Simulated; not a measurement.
# Simulated STM of Mg(0001)-(√3×√3)R30°-H, top site, part 4 of 4

Aim: Tersoff-Hamann images and vacuum spectra of Mg(0001)-(√3×√3)R30°-H, top site.

Plane-wave DFT, PBEsol, built-in PAW (the session's first sound run).

So far, work function, upper face (eV): step 2 (relaxing the slab, PBEsol) 4.76; step 3 (band densities for the images, PBEsol) 4.75; step 4 (another functional: hamiltonian.xc = "r2scan") 4.82; step 5 (another functional: hamiltonian.xc = "pbe") 4.76.

## (6) Varying the input

This step: plane-wave DFT, PBEsol, built-in PAW; Tersoff-Hamann images.

A run with a changed input: it repeats the earlier run that gave the images with kpoints.mp_grid.grid from [12, 12, 1] to [3, 3, 1]; its output block differs too.

The input, input.yaml:

```yaml
crystal:
  lattice:
    - [5.5598830923, 0.0, 0.0]
    - [2.7799415461, 4.815, 0.0]
    - [0.0, 0.0, 26.5736227127]
  atoms:
    - { symbol: Mg, position: [0.0, 0.33333333, 0.3198660601] }
    - { symbol: Mg, position: [0.33333333, 0.66666667, 0.3198660601] }
    - { symbol: Mg, position: [0.66666667, 0.0, 0.3198660601] }
    - { symbol: Mg, position: [0.0, 0.0, 0.4179527993] }
    - { symbol: Mg, position: [0.3333333333, 0.3333333333, 0.4179527993] }
    - { symbol: Mg, position: [0.6666666667, 0.6666666667, 0.4179527993] }
    - { symbol: Mg, position: [0.0, 0.3313403374, 0.5144498294] }
    - { symbol: Mg, position: [0.3313403374, 0.6686596626, 0.5144498294] }
    - { symbol: Mg, position: [0.6686596626, 0.0, 0.5144498294] }
    - { symbol: Mg, position: [0.0, 0.0, 0.6110700944] }
    - { symbol: Mg, position: [0.3333333333, 0.3333333333, 0.610132941] }
    - { symbol: Mg, position: [0.6666666667, 0.6666666667, 0.610132941] }
    - { symbol: H, position: [0.0, 0.0, 0.6779233249] }
kpoints:
  mp_grid: { grid: [3, 3, 1] }
hamiltonian:
  xc: pbesol
scf:
  occupations: { method: fermi_dirac, width: 0.05 }
  convergence: { dr2_threshold: 1.0e-09 }
  n_extra_bands: 26
efield:
  axis: 3
  dipole_correction: true
  ramp_position: 0.97
  ramp_width: 0.06
output:
  band_densities: [{ e_range: [-0.5, 0] }, { e_range: [0, 0.5] }]
  write_potential: true
  write_density: true
  volumetric_format: npy
basis:
  ecutwfc: "600 eV"
```

The run is started by

```console
> dft run input.yaml --threads 4 --pin off --max-ram 6144MiB --backend cpu --events-out ev --progress --plain --runs-dir out
```

Numbers of over 12 decimals in the logs are rounded to 6 here.

Log:

```text
[...]
Crystal: 13 atoms, lattice volume = 711.398 Å³
Basis set: ecut = 600 eV, 23699 PW (Γ)
Bands: 87, of which v1, the nominal top of the filled ones, is band 61 counted from 1 (60 counted from 0)
Symmetry: 6 space group operations
[...]
k-points: 3 of 9 (time reversal used)
[...]
SCF iter   1: F=—  HF=-22957.441079 eV  |F-HF|=—  |Δ(HF+E_count)|=         —  Δρ=3.24e-3  dr2=3.95e-1  ethr=1.77e-3  p=-0.164 e·Å  D=-4.18e-2 V/Å  ΔV_dip=1.11 eV  dr2_dipole=5.43e-2  V_vac-E_F(+/−)=4.94/3.83 eV  ⟨swp⟩=9.7  Hψ=1215  notcnv=0  defer=14
[...]
SCF iter  12: F=-22957.394604 eV  HF=-22957.394604 eV  |F-HF|=4.84e-10  |Δ(HF+E_count)|=  7.39e-10  Δρ=6.12e-8  dr2=3.15e-10  ethr=1.00e-12  p=-0.155 e·Å  D=-3.93e-2 V/Å  ΔV_dip=1.04 eV  dr2_dipole=2.08e-10  V_vac-E_F(+/−)=4.80/3.75 eV  ⟨swp⟩=15.3  Hψ=1148  notcnv=0
SCF 1 converged in 12 iterations: F = -22957.394604 eV  dr2 = 3.15e-10
[...]
SCF converged after 12 iterations
Free energy (F): -22957.394604 eV
[...]
Internal energy: -22957.330807 eV  (E = F + TS)
E sigma→0 (E₀):  -22957.362706 eV
Entropy (-TS):   -0.063797 eV (-4.907 meV/atom)
Fermi energy:    -0.398048 eV
Dipole field:    D = -0.039313 V/Å  (p = -0.154557 e·Å, saw-weighted, corrected)
Work function:   Φ+ = 4.7987 eV   Φ− = 3.7540 eV
[...]
--- Band table (eV) ---
  k-point 0: bands = [... 57 lower, -0.7197, -0.7186, -0.4491, -0.0499, -0.0499, -0.0469, -0.0237, -0.0184, ... 22 higher]
  k-point 1: bands = [... 57 lower, -1.5954, -1.3622, -1.2525, -0.4384, -0.1137, 0.0331, 0.4625, 1.4544, ... 22 higher]
  k-point 2: bands = [... 57 lower, -2.0005, -0.9800, -0.9800, -0.3554, 0.7251, 0.7251, 1.1631, 1.3789, ... 22 higher]
--- Band densities, each state counted as filled ---
  window                                       electrons  max residual (eV)  cut levels
  e_range: [-0.5, 0]                            2.888889             3.7e-6           0
  e_range: [0, 0.5]                             4.444444             3.1e-5           0
```

Wall time 11 s (4 threads of Intel Xeon Platinum 8375C at 2.90GHz (Ice Lake), shared host); peak memory 1.7 GiB; 41 s of CPU time.

| quantity | this run | earlier run | difference |
| --- | --- | --- | --- |
| work function, upper face (eV) | 4.799 | 4.751 | 0.047 |
| work function, lower face (eV) | 3.754 | 3.730 | 0.024 |
| dipole along the normal (e·Å) | -0.1546 | -0.1511 | -0.0035 |
| decay constant at -0.5 V (Å⁻¹) | 1.235 | 1.294 | -0.059 |
| corrugation at -0.5 V, setpoint from 2.5 Å (Å) | 0.2006 | 0.6244 | -0.42 |
| decay constant at +0.5 V (Å⁻¹) | 1.298 | 1.249 | 0.049 |
| corrugation at +0.5 V, setpoint from 2.5 Å (Å) | 0.9262 | 0.7006 | 0.23 |

What moves beyond 0.01 in its unit (for the dipole 0.5 % and 5e-5 e·Å, for corrugations under 0.1 Å a tenth of their size): corrugation at -0.5 V, setpoint from 2.5 Å (-0.424 Å), corrugation at +0.5 V, setpoint from 2.5 Å (+0.226 Å), decay constant at -0.5 V (-0.059 Å⁻¹), decay constant at +0.5 V (+0.0491 Å⁻¹) and work function, upper face (+0.0473 eV), among others.

The change shows in the results, which are not taken further.

## (7) Varying the input

An input spoilt on purpose, to show how the run answers: it repeats the earlier run that gave the images with crystal.lattice to [[10.50665619, 0.0, 0.0], [5.2533281, 9.09903117, 0.0], [0.0, 0.0, 50.21686841]], and scf.max_iter set to 80; its output block differs too.

The cell differs from the one that the last finished run ended in (a 5.560 → 10.507 Å, b 5.560 → 10.507 Å, c 26.574 → 50.217 Å).

Edit input.yaml of step 6 so:

```diff
@@ -2,5 +2,5 @@
   lattice:
-    - [5.5598830923, 0.0, 0.0]
-    - [2.7799415461, 4.815, 0.0]
-    - [0.0, 0.0, 26.5736227127]
+    - [10.50665619, 0.0, 0.0]
+    - [5.2533281, 9.09903117, 0.0]
+    - [0.0, 0.0, 50.21686841]
   atoms:
@@ -20,3 +20,3 @@
 kpoints:
-  mp_grid: { grid: [3, 3, 1] }
+  mp_grid: { grid: [12, 12, 1] }
 hamiltonian:
@@ -27,2 +27,3 @@
   n_extra_bands: 26
+  max_iter: 80
 efield:
```

Log:

```text
scf.n_extra_bands = 26 over 61 filled bands (N_el = 121.0): the run solves 87 bands
Engine: dft, x86_64-unknown-linux-gnu
Pseudopotentials: kind: paw
Pseudopotential: Mg, paw, valence charge 10, recommended cutoff 420 eV (normal), Mg.paw
Pseudopotential: H, paw, valence charge 1, recommended cutoff 420 eV (normal), H.paw
Functional definition: PBEsol
  exchange = pbesol_x
  correlation = pbesol_c
name one with --spill-dir DIR, on a local disk that has 3.33 GiB free on top of a fifth of its size, which is kept free (a 1 TiB disk: 208.13 GiB free)
with nothing else changed it takes a maximum of at least 7.85 GiB, with nothing to spare, and 8.64 GiB leaves up to a tenth: --max-ram 8.64GiB where that set the maximum, else more of the term that did, and with no share typed, where 8.64 GiB is over 0.88 of the host's memory or its container's limit, a share of 0.88 or more that holds the maximum too (--max-ram-frac F), where one does; The budget is ten elevenths of [...]
```

Elapsed: 4.6 s, on 4 threads; peak memory 0.8 GiB.

The input was rejected at the start.

The fault put into the input: a lattice typed in bohr.

## (8) What came out

- work function: 4.75 eV
- filled states, sample bias -0.1 V, setpoint the mean density at 2.5 Å: corrugation 0.15 Å, highest over Mg
- filled states, sample bias -0.1 V, setpoint the mean density at 4 Å: corrugation 0.23 Å, highest over Mg
- filled states, sample bias -0.5 V, setpoint the mean density at 2.5 Å: corrugation 0.62 Å, highest over H
- filled states, sample bias -0.5 V, setpoint the mean density at 4 Å: corrugation 0.41 Å, highest over H
- filled states, sample bias -1 V, setpoint the mean density at 2.5 Å: corrugation 0.66 Å, highest over H
- filled states, sample bias -1 V, setpoint the mean density at 4 Å: corrugation 0.45 Å, highest over H
- empty states, sample bias +0.1 V, setpoint the mean density at 2.5 Å: corrugation 0.63 Å, highest over H
- empty states, sample bias +0.1 V, setpoint the mean density at 4 Å: corrugation 0.40 Å, highest over H
- empty states, sample bias +0.5 V, setpoint the mean density at 2.5 Å: corrugation 0.70 Å, highest over H
- empty states, sample bias +0.5 V, setpoint the mean density at 4 Å: corrugation 0.47 Å, highest over H
- empty states, sample bias +1 V, setpoint the mean density at 2.5 Å: corrugation 0.55 Å, highest over H
- empty states, sample bias +1 V, setpoint the mean density at 4 Å: corrugation 0.31 Å, highest over H

The bright spots lie over Mg or, by bias and height, over H in the filled states and over H in the empty states, with corrugations from 0.15 to 0.70 Å. Between 3 and 5 Å the density falls as exp(−2κz) with κ from 1.19 to 1.31 Å⁻¹, so the current drops by a factor of 11 to 14 per ångström. Windows of 0.1 eV or less hold few states of the mesh, so their images are sensitive to sampling. The Tersoff-Hamann model takes an s-wave tip and leaves out forces between tip and sample. Images nearer than 3 Å are at the edge of what it can describe. The in-plane cell was held at the value typed in, not relaxed.

[Logs are printed without paths, hosts, clocks, repeated set-up lines and the standing remarks that a program may print on its own settings, such as how far it seeks lower states.]

[Hosts, paths, dates, database ids (printed as entryN), source tags and the programs' standing remarks are cut or masked in the printed files.]
